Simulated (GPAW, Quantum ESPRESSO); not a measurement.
# SnSe (Fm-3m): the Sn K absorption edge, part 2 of 4

Do two independent programs agree on the Sn K edge of SnSe (Fm-3m)? The same cell and functional are run with XSpectra and with GPAW.

Quantum ESPRESSO 7.5 and GPAW 26.7.0; core-hole supercells, plane-wave PAW LDA.

So far. Step 2 (The field without a hole (Quantum ESPRESSO)): The mesh shows a gap of 0.62 eV, so the hole is first treated in a charged cell, without the excited electron. Step 3 (Spectrum without a core hole, Sn atom 1 (Quantum …): Main maxima below 30 eV (height): 3.5 eV (1.13) and 26.3 eV (1.15). A K edge sees empty p states on the absorber.

### 5. The atom with a core hole (Quantum ESPRESSO)

Level of this step: all-electron atom with a core hole and its PAW potential, LDA, scalar-relativistic (Quantum ESPRESSO).

The frozen core must hold the hole, so the absorber gets a data set of its own.

Sn.lda-dn-kjpaw-1sch.ld1.in

```
&input
   title='Sn', zed=50., rel=1, iswitch=3, dft='PZ',
   config='1s1 2s2 2p6 3s2 3p6 3d10 4s2 4p6 5s2 5p3 4d10'
/
&inputp
   file_pseudopw='Sn.lda-dn-kjpaw-1sch.UPF', author='',
   lpaw=.true.,
   pseudotype=3,
   lloc=-1,
   rcloc=1.9,
   which_augfun='PSQ',
   rmatch_augfun_nc=.true.,
   nlcc=.true.,
   new_core_ps=.true.,
   rcore=1.2,
   tm=.true.,
   zval=15,
   lgipaw_reconstruction=.true., use_paw_as_gipaw=.true.
/
6
5S  1  0  2.00  0.00  1.80  2.00  0.0
5S  1  0  0.00  3.00  1.80  2.00  0.0
5P  2  1  3.00  0.00  2.00  2.30  0.0
5P  2  1  0.00  6.00  2.00  2.30  0.0
4D  3  2  10.00  0.00  1.30  1.60  0.0
4D  3  2  0.00  4.50  1.30  1.60  0.0
```

On the command line:

```
ld1.x < Sn.lda-dn-kjpaw-1sch.ld1.in > Sn.lda-dn-kjpaw-1sch.ld1.out
```

The log of the run:

```text
     [... banner and references ...]
PAW data will be used for GIPAW calculation
     --------------------------- All-electron run ----------------------------

     Sn
     scalar relativistic calculation

     atomic number is 50.00
     dft =PZ   lsd =0 sic =0 latt =0  beta=0.20 tr2=1.0E-14
     Exchange-correlation= PZ
                           (   1   1   0   0   0   0   0)
     mesh =1243 r(mesh) = 100.78374 a.u. xmin = -7.00 dx = 0.01250
     1 Ry =  13.60569312 eV, c = 137.03599908

     n l     nl                  e(Ry)          e(Ha)          e(eV)
     1 0     1S 1( 1.00)     -2178.3538     -1089.1769    -29638.0132
     2 0     2S 1( 2.00)      -334.3177      -167.1588     -4548.6235
     2 1     2P 1( 6.00)      -303.5703      -151.7852     -4130.2848
[...]
3 2     3D 1(10.00)       -38.0308       -19.0154      -517.4355
[...]
4 2     4D 1(10.00)        -2.4850        -1.2425       -33.8096

     final scf error:  5.0E-15 reached in  44 iterations

     Etot =  -10190.892875 Ry,   -5095.446438 Ha, -138654.161107 eV

     Ekin =   10562.472968 Ry,    5281.236484 Ha,  143709.765818 eV
     Encl =  -25145.689150 Ry,  -12572.844575 Ha, -342124.529940 eV
     Eh   =    4680.620857 Ry,    2340.310429 Ha,   63683.091009 eV
     Exc  =    -288.297550 Ry,    -144.148775 Ha,   -3922.487994 eV

     normalization and overlap integrals

     s(1S/1S) =  1.000000  <r> =   0.0289  <r2> =    0.0011  r(max) =   0.0188
     s(1S/2S) = -0.013463
     s(1S/3S) = -0.005650
     s(1S/4S) = -0.002550
[...]
s(2S/2S) =  1.000000  <r> =   0.1238  <r2> =    0.0181  r(max) =   0.1054
[...]
s(2P/2P) =  1.000000  <r> =   0.1074  <r2> =    0.0141  r(max) =   0.0832
[...]
Encl =  -25145.689150 Ry,  -12572.844575 Ha, -342124.529940 eV
     Eh   =    4680.620857 Ry,    2340.310429 Ha,   63683.091009 eV
     Exc  =    -288.297550 Ry,    -144.148775 Ha,   -3922.487994 eV

     normalization and overlap integrals

[...]
s(3S/5S) = -0.000336
[...]
s(3P/5P) = -0.000227
     s(3D/3D) =  1.000000  <r> =   0.3054  <r2> =    0.1106  r(max) =   0.2436
     s(3D/4D) = -0.000575
     s(4S/4S) =  1.000000  <r> =   0.7959  <r2> =    0.7170  r(max) =   0.7229
     s(4S/5S) = -0.000211
     s(4P/4P) =  1.000000  <r> =   0.8533  <r2> =    0.8320  r(max) =   0.7599
     s(4P/5P) = -0.000141
     s(5S/5S) =  1.000000  <r> =   2.2326  <r2> =    5.6810  r(max) =   1.8926
     s(5P/5P) =  1.000000  <r> =   2.9023  <r2> =    9.8115  r(max) =   2.3408
     s(4D/4D) =  1.000000  <r> =   1.0300  <r2> =    1.2551  r(max) =   0.8504

     ------------------------ End of All-electron run ------------------------

     ---------------------- Testing the pseudopotential ----------------------

     Sn
     scalar relativistic calculation

     atomic number is 50.00   valence charge is 15.00
     dft = SLA  PZ   NOGX NOGC   lsd =0 sic =0 latt =0  beta=0.20 tr2=1.0E-14
     mesh =1243 r(mesh) = 100.78374 xmin = -7.00 dx = 0.01250

     n l     nl             e AE (Ry)        e PS (Ry)    De AE-PS (Ry)
     1 0     5S   1( 2.00)       -0.94713       -0.94713        0.00000
     2 1     5P   1( 3.00)       -0.36885       -0.36886        0.00000
     3 2     4D   1(10.00)       -2.48496       -2.48496        0.00000

     eps = 5.3E-15  iter =  3

     Etot =  -10190.892875 Ry,   -5095.446438 Ha, -138654.161107 eV
     Etotps =  -423.811402 Ry,    -211.905701 Ha,   -5766.247881 eV

     Ekin =     296.539723 Ry,     148.269862 Ha,    4034.628475 eV
     Encl =    -572.611841 Ry,    -286.305921 Ha,   -7790.780992 eV
     Ehrt =     140.558260 Ry,      70.279130 Ha,    1912.392556 eV
     Ecxc =    -288.297545 Ry,    -144.148772 Ha,   -3922.487920 eV
     (Ecc =     -23.285519 Ry,     -11.642759 Ha,    -316.815620 eV)

     ---------------------- End of pseudopotential test ----------------------
```

The job ended after 0.88 s (1 MPI rank of Arm Neoverse V1, shared host; peak memory 0.13 GiB).

Removing the core electron and adding it to the valence shell costs the free atom 29290.9 eV.

### 6. Supercell with FCH, Sn atom 1 (Quantum ESPRESSO)

The holes are 7.4 Å apart. The excited electron is left out and a uniform background balances the charge.

scf.in

```
&control
   calculation='scf', prefix='x', pseudo_dir='../pp', outdir='tmp', tprnfor=.true.
/
&system
   ibrav=0, nat=12, ntyp=3, nbnd=64
   ecutwfc=47, ecutrho=280
   occupations='fixed'
   tot_charge=1
/
&electrons
   conv_thr=1.2e-07, electron_maxstep=120
   mixing_beta=0.5
/
ATOMIC_SPECIES
Sn0 1.0 Sn.lda-dn-kjpaw-1sch.UPF
Sn 1.0 Sn.lda-dn-kjpaw.UPF
Se 1.0 Se.lda-n-kjpaw.UPF
CELL_PARAMETERS angstrom
  3.01000000 6.02000000 3.01000000
  6.02000000 -3.01000000 -3.01000000
  -3.01000000 6.02000000 -3.01000000
ATOMIC_POSITIONS crystal
Sn0  0.00000000 0.00000000 0.00000000
Sn   0.50000000 0.33333333 0.16666667
Sn   0.00000000 0.66666667 0.33333333
Sn   0.00000000 0.33333333 0.66666667
Sn   0.50000000 0.66666667 0.83333333
Sn   0.50000000 0.00000000 0.50000000
Se   0.75000000 0.00000000 0.75000000
Se   0.25000000 0.33333333 0.91666667
Se   0.75000000 0.66666667 0.08333333
Se   0.75000000 0.33333333 0.41666667
Se   0.25000000 0.66666667 0.58333333
Se   0.25000000 0.00000000 0.25000000
K_POINTS automatic
3 3 3 0 0 0
```

On the command line:

```
OMP_NUM_THREADS=1 mpirun --oversubscribe --bind-to none -np 4 pw.x -nk 4 -in scf.in > scf.out
```

The log of the run:

```text
     [... banner and references ...]
[banner, memory and clock lines left out]
using ibrav=0 with symmetry is DISCOURAGED, use correct ibrav instead

     G-vector sticks info

     bravais-lattice index     =            0
     lattice parameter (alat)  =      13.9329  a.u.
     unit-cell volume          =    2208.3979 (a.u.)^3
     number of atoms/cell      =           12
     number of atomic types    =            3
     number of electrons       =       120.00
     number of Kohn-Sham states=           64
     kinetic-energy cutoff     =      47.0000  Ry
     charge density cutoff     =     280.0000  Ry
     scf convergence threshold =      1.2E-07
     mixing beta               =       0.5000
     number of iterations used =            8  plain     mixing
     Exchange-correlation= SLA  PZ   NOGX NOGC
                           (   1   1   0   0   0   0   0)

     celldm(1)=  13.932883  celldm(2)=   0.000000  celldm(3)=   0.000000
     celldm(4)=   0.000000  celldm(5)=   0.000000  celldm(6)=   0.000000

     crystal axes: (cart. coord. in units of alat)
               a(1) = (   0.408248   0.816497   0.408248 )
               a(2) = (   0.816497  -0.408248  -0.408248 )
               a(3) = (  -0.408248   0.816497  -0.408248 )

     reciprocal axes: (cart. coord. in units 2 pi/alat)
               b(1) = (  0.612372  0.612372  0.612372 )
               b(2) = (  0.816497 -0.000000 -0.816497 )
               b(3) = ( -0.204124  0.612372 -1.020621 )

     PseudoPot. #1 for Sn:     Pseudo is Projector augmented-wave + core cor, Zval = 15.0

     PseudoPot. #2 for Sn:     Pseudo is Projector augmented-wave + core cor, Zval = 14.0

[...]
ethr =  8.89E-09,  avg # of iterations =  2.9

     total energy              =   -3679.13163177 Ry
     estimated scf accuracy    <       0.00000058 Ry

     iteration #  9     ecut=    47.00 Ry     beta= 0.50
     Davidson diagonalization with overlap
     ethr =  4.86E-10,  avg # of iterations =  4.1

     End of self-consistent calculation

          k = 0.0000 0.0000 0.0000 ( 11997 PWs)   bands (ev):

   -22.1338 -22.1314 -22.1296 -22.1242 -22.1233 -13.6681 -13.6657 -13.6652
   -13.6651 -13.6603 -13.6549 -13.6513 -13.6501 -13.6486 -13.6458 -13.6456
   -13.6444 -13.6439 -13.6426 -13.6369 -13.5991 -13.5989 -13.5964 -13.5960
[...]
4.8807   4.9934   5.5257   5.5745   5.5907   5.6959   5.7765   5.8669
     5.8680   6.7646   6.9803   7.4970   8.1633   8.1945   8.6599   8.9607

     [... bands of 9 further k-points ...]

     highest occupied, lowest unoccupied level (ev):     7.5218    7.8378

!    total energy              =   -3679.13163198 Ry
     total all-electron energy =   -101035.648108 Ry
     estimated scf accuracy    <       0.00000009 Ry

     The total energy is the sum of the following terms:
     one-electron contribution =    -385.28539109 Ry
     hartree contribution      =     271.58154521 Ry
     xc contribution           =    -323.43543507 Ry
     ewald contribution        =    -670.22149489 Ry
     one-center paw contrib.   =   -2571.77085613 Ry

     convergence has been achieved in   9 iterations

     Forces acting on atoms (cartesian axes, Ry/au):

     atom    1 type  1   force =     0.00000000    0.00000000    0.00000000
     atom    2 type  2   force =    -0.00215756    0.00000000    0.00215756
     atom    3 type  2   force =    -0.00073063    0.00000000    0.00073063
[...]
atom   11 type  3   force =     0.00134639    0.00032055   -0.01104059
     atom   12 type  3   force =     0.00191473   -0.00930238    0.00191473

     Total force =     0.026528     Total SCF correction =     0.000757

     XML data file, charge density, pseudopotentials, collected wavefunctions
```

The job ended after 60 s (4 MPI ranks; peak memory 0.36 GiB; 4 min of CPU time).

Energy with the hole: -1374660.023 eV, cores included.

### 7. Spectrum with FCH, Sn atom 1 (Quantum ESPRESSO)

The Lanczos recursion gives the spectrum without computing empty bands; each polarisation needs a run of its own on the full k mesh. xe0 is set between filled and empty states, and states below it are cut. The file of filecore holds the core orbital, taken from the hole-free data set.

xspectra.in

```
&input_xspectra
   calculation='xanes_dipole', edge='K'
   prefix='x', outdir='tmp', xiabs=1, xe0=7.6798
   xonly_plot=.false., x_save_file='xanes.sav'
   xniter=3000, xcheck_conv=20, xerror=0.005
   xcoordcrys=.false., xepsilon(1)=1, xepsilon(2)=0, xepsilon(3)=0
/
&plot
   xnepoint=501, xemin=-10, xemax=70, terminator=.true., cut_occ_states=.true.
   xgamma=0.4
/
&pseudos
   filecore='../Sn.wfc'
/
&cut_occ
   cut_desmooth=0.1, cut_stepl=0.05, cut_stepu=0.05, cut_ierror=1e-5
/
3 3 3 0 0 0
```

xspectra_1.in, as its differences from xspectra.in of step 7:

```diff
@@ -5,3 +5,3 @@
    xniter=3000, xcheck_conv=20, xerror=0.005
-   xcoordcrys=.false., xepsilon(1)=1, xepsilon(2)=0, xepsilon(3)=0
+   xcoordcrys=.false., xepsilon(1)=0, xepsilon(2)=1, xepsilon(3)=0
 /
```

On the command line:

```
OMP_NUM_THREADS=1 mpirun --oversubscribe --bind-to none -np 4 xspectra.x -nk 4 -in xspectra.in > xspectra.out
```

The log of the run:

```text
     [... banner and references ...]
Reading input_file

     calculation: xanes_dipole

     xepsilon  [cartesian coordinates]:   1.000000   0.000000   0.000000

     xonly_plot: FALSE
        => complete calculation: Lanczos + spectrum plot

     filecore (core-wavefunction file): ../Sn.wfc

     main plot parameters:
        cut_occ_states: TRUE
        gamma_mode:  constant
        -> using xgamma [eV]:  0.40
        xemin [eV]: -10.00
        xemax [eV]:  70.00
        xnepoint:  501
        xe0 [eV]:   7.679800 (energy zero read in input file)

     WARNING: variable ef_r is obsolete

                      Reading SCF save directory: x.save

     tmp/x.save/

     Exchange-correlation= PZ
                           (   1   1   0   0   0   0   0)

     G-vector sticks info

                           Getting the Fermi energy

     From SCF save directory:
        ehomo [eV]:    7.5218 (highest occupied level)
        elumo [eV]:    7.8378 (lowest occupied level)
        ef    [eV]:    7.5218

     -> ef (in eV) will be written in x_save_file

                           Energy zero of the spectrum

     -> ef will NOT be used as energy zero of the spectrum
       (because xe0 read in input file)

     G-vector sticks info

     bravais-lattice index     =            0
     lattice parameter (alat)  =      13.9329  a.u.
     unit-cell volume          =    2208.3979 (a.u.)^3
     number of atoms/cell      =           12
     number of atomic types    =            3
     number of electrons       =       120.00
     number of Kohn-Sham states=           64
     kinetic-energy cutoff     =      47.0000  Ry
     charge density cutoff     =     280.0000  Ry
     Exchange-correlation= PZ
                           (   1   1   0   0   0   0   0)

     celldm(1)=  13.932883  celldm(2)=   0.000000  celldm(3)=   0.000000
     celldm(4)=   0.000000  celldm(5)=   0.000000  celldm(6)=   0.000000

     crystal axes: (cart. coord. in units of alat)
               a(1) = (   0.408248   0.816497   0.408248 )
               a(2) = (   0.816497  -0.408248  -0.408248 )
               a(3) = (  -0.408248   0.816497  -0.408248 )

     reciprocal axes: (cart. coord. in units 2 pi/alat)
               b(1) = (  0.612372  0.612372  0.612372 )
               b(2) = (  0.816497  0.000000 -0.816497 )
               b(3) = ( -0.204124  0.612372 -1.020621 )

     PseudoPot. #1 for Sn:     Pseudo is Projector augmented-wave + core cor, Zval = 15.0

     PseudoPot. #2 for Sn:     Pseudo is Projector augmented-wave + core cor, Zval = 14.0

     PseudoPot. #3 for Se:     Pseudo is Projector augmented-wave + core cor, Zval =  6.0

     atomic species   valence    mass     pseudopotential
     Sn0              15.00     1.00000     Sn( 1.00)
     Sn               14.00     1.00000     Sn( 1.00)
     Se                6.00     1.00000     Se( 1.00)

      4 Sym. Ops., with inversion, found

   Cartesian axes

     site n.     atom                  positions (alat units)
         1        Sn0    tau(   1) = (   0.0000000   0.0000000   0.0000000  )
         2        Sn     tau(   2) = (   0.4082483   0.4082483   0.0000000  )
         3        Sn     tau(   3) = (   0.4082483  -0.0000000  -0.4082483  )
         4        Sn     tau(   4) = (  -0.0000000   0.4082483  -0.4082483  )
         5        Sn     tau(   5) = (   0.4082483   0.8164966  -0.4082483  )
         6        Sn     tau(   6) = (   0.0000000   0.8164966   0.0000000  )
         7        Se     tau(   7) = (  -0.0000000   1.2247449  -0.0000000  )
         8        Se     tau(   8) = (  -0.0000000   0.8164966  -0.4082483  )
         9        Se     tau(   9) = (   0.8164966   0.4082483   0.0000000  )
        10        Se     tau(  10) = (   0.4082483   0.8164966   0.0000000  )
        11        Se     tau(  11) = (   0.4082483   0.4082483  -0.4082483  )
        12        Se     tau(  12) = (   0.0000000   0.4082483   0.0000000  )

     number of k points=    27
                       cart. coord. in units 2pi/alat
[...]
k(    4) = (   0.2721655   0.0000000  -0.2721655), wk =   0.0740741
        k(    5) = (   0.2041241   0.2041241  -0.6123724), wk =   0.0740741
[...]
k(   25) = (   0.9525793   0.4082483  -0.1360828), wk =   0.0740741
        k(   26) = (   0.8845380   0.6123724  -0.4762897), wk =   0.0740741
        k(   27) = (   0.8164966   0.8164966  -0.8164966), wk =   0.0740741

     Dense  grid:   174519 G-vectors     FFT dimensions: (  75,  75,  75)

     Smooth grid:    96223 G-vectors     FFT dimensions: (  64,  64,  64)

     The potential is recalculated from file :
     tmp/x.save/charge-density

     Starting wfcs are   78 atomic wfcs
     Checking if some PAW data can be deallocated...

               Reading core wavefunction file for the absorbing atom

     ../Sn.wfc successfully read

                              Attributing the PAW radii
                     for the absorbing atom [units: Bohr radius]

        PAW proj 1: r_paw(l= 0)= 3.00  (1.5*r_cut)
        PAW proj 2: r_paw(l= 0)= 3.00  (1.5*r_cut)
        PAW proj 3: r_paw(l= 1)= 3.45  (1.5*r_cut)
        PAW proj 4: r_paw(l= 1)= 3.45  (1.5*r_cut)
        PAW proj 5: r_paw(l= 2)= 2.40  (1.5*r_cut)
        PAW proj 6: r_paw(l= 2)= 2.40  (1.5*r_cut)

        NB: The calculation will not necessary use all these r_paw values.
            - For a edge in the electric-dipole approximation,
              only the r_paw(l=1) values are used.
            - For a K edge in the electric-quadrupole approximation,
              only the r_paw(l=2) values are used.

            - For a L2 or L3 edge in the electric-quadrupole approximation,

              all projectors (s, p and d) are used.

                          Starting XANES calculation
                     in the electric dipole approximation

     Method of calculation based on the Lanczos recursion algorithm
        - STEP 1: Construction of a kpoint-dependent Lanczos basis,
          in which the Hamiltonian is tridiagonal (each 'iter'
          corresponds to the calculation of one more Lanczos vector)
        - STEP 2: Calculation of the cross-section as a continued fraction
          averaged over the k-points.

     ... Begin STEP 1 ...

        Radial transition matrix element(s) used in the calculation of the
        initial vector of the Lanczos basis (|tilde{phi}_abs> normalized)
        | For PAW proj. (l=1) #1: radial matrix element =   0.001160904
        | For PAW proj. (l=1) #2: radial matrix element =   0.002120382

NB: the     7 k-point are not all listed below because npool=  4
        |-------------------------------------------------------------
        ! k-point #     1:  ( 0.0000,  0.0000,  0.0000),  0.0741,   1
        |-------------------------------------------------------------
 okvan= T
        |   Norm of the initial Lanczos vector: 0.15720745E-02
        |   Estimated error at iter     20:   1.00657482
        |   Estimated error at iter     40:   0.24163603
        |   Estimated error at iter     60:   0.12740186
        |   Estimated error at iter     80:   0.12214548
        |   Estimated error at iter    100:   0.13735502
[...]
!   => CONVERGED at iter    640 with error=  0.00207245
        |-------------------------------------------------------------
        ! k-point #     2:  (-0.0680,  0.2041, -0.3402),  0.0741,   1
        |-------------------------------------------------------------
 okvan= T
        |   Norm of the initial Lanczos vector: 0.15720766E-02
[...]
!   => CONVERGED at iter    660 with error=  0.00449926
        |-------------------------------------------------------------
     [... 4 further k-points ...]
        ! k-point #     7:  ( 0.5443,  0.0000, -0.5443),  0.0741,   1
        |-------------------------------------------------------------
 okvan= T
        |   Norm of the initial Lanczos vector: 0.15720761E-02
[...]
|   Estimated error at iter    620:   0.00663154
        |   Estimated error at iter    640:   0.00534808
        |   Estimated error at iter    660:   0.00505951
        !   => CONVERGED at iter    680 with error=  0.00203338

     Results of STEP 1 successfully written in x_save_file
     x_save_file name:
     ->  xanes.sav
     x_save_file version:  2

     ... End STEP 1 ...

     ... Begin STEP 2 ...

     The spectrum is calculated using the following parameters:
        xe0 [eV]:    7.6798
        the occupied states are elimintate from the spectrum
        xemin [eV]: -10.00
        xemax [eV]:  70.00
        xnepoint:  501
        constant broadening parameter [eV]:    0.400
        Core level energy [eV]: -0.2920E+05
         (from electron binding energy of neutral atoms in X-ray data booklet)

     Cross-section successfully written in xanes.dat

     ... End STEP 2 ...

                                END JOB XSpectra
```

It took 2 min on 4 MPI ranks; peak memory 0.22 GiB.

The Sn K spectrum, Sn atom 1, full core hole (charged cell) (energy from the lowest empty level; intensity scaled to a mean of 1 over the first 20 eV; folded afterwards to Lorentzian half width 4.25 eV; the points at xe0, where the cut of filled states can leave a spike, are interpolated):

```csv
E (eV),intensity
-2.0,0.72
-1.0,0.87
0.0,1.02
1.0,1.13
2.0,1.18
3.0,1.17
4.0,1.12
5.0,1.05
6.0,0.99
7.0,0.94
8.0,0.91
9.0,0.90
10.0,0.90
11.0,0.91
12.0,0.92
13.0,0.94
14.0,0.95
15.0,0.97
16.0,0.99
17.0,1.00
18.0,1.00
19.0,1.00
20.0,1.01
21.0,1.03
22.0,1.06
23.0,1.09
24.0,1.12
25.0,1.14
26.0,1.14
27.0,1.13
28.0,1.11
29.0,1.10
30.0,1.08
31.0,1.08
32.0,1.07
```

Main maxima below 30 eV (height): 2.3 eV (1.18) and 25.7 eV (1.14). 

(Continued in part 3 of 4.)

[Banner, clock and machine lines of the logs are left out without a mark of their own.]

[Logs are printed without paths, hosts, clocks, repeated set-up lines and the standing remarks that a program may print on its own settings, such as how far it seeks lower states.]

[Hosts, paths, dates, database ids (printed as entryN), source tags and the programs' standing remarks are cut or masked in the printed files.]

[Lists of maxima count a maximum above −3 eV only where it reaches 4 % of the highest in the window and stands out from its surroundings by 2 % of it (1.5 % where it reaches 55 %); shoulders and weaker maxima are passed over, and of the rest the first, up to two pre-edge ones and the few strongest are named.]
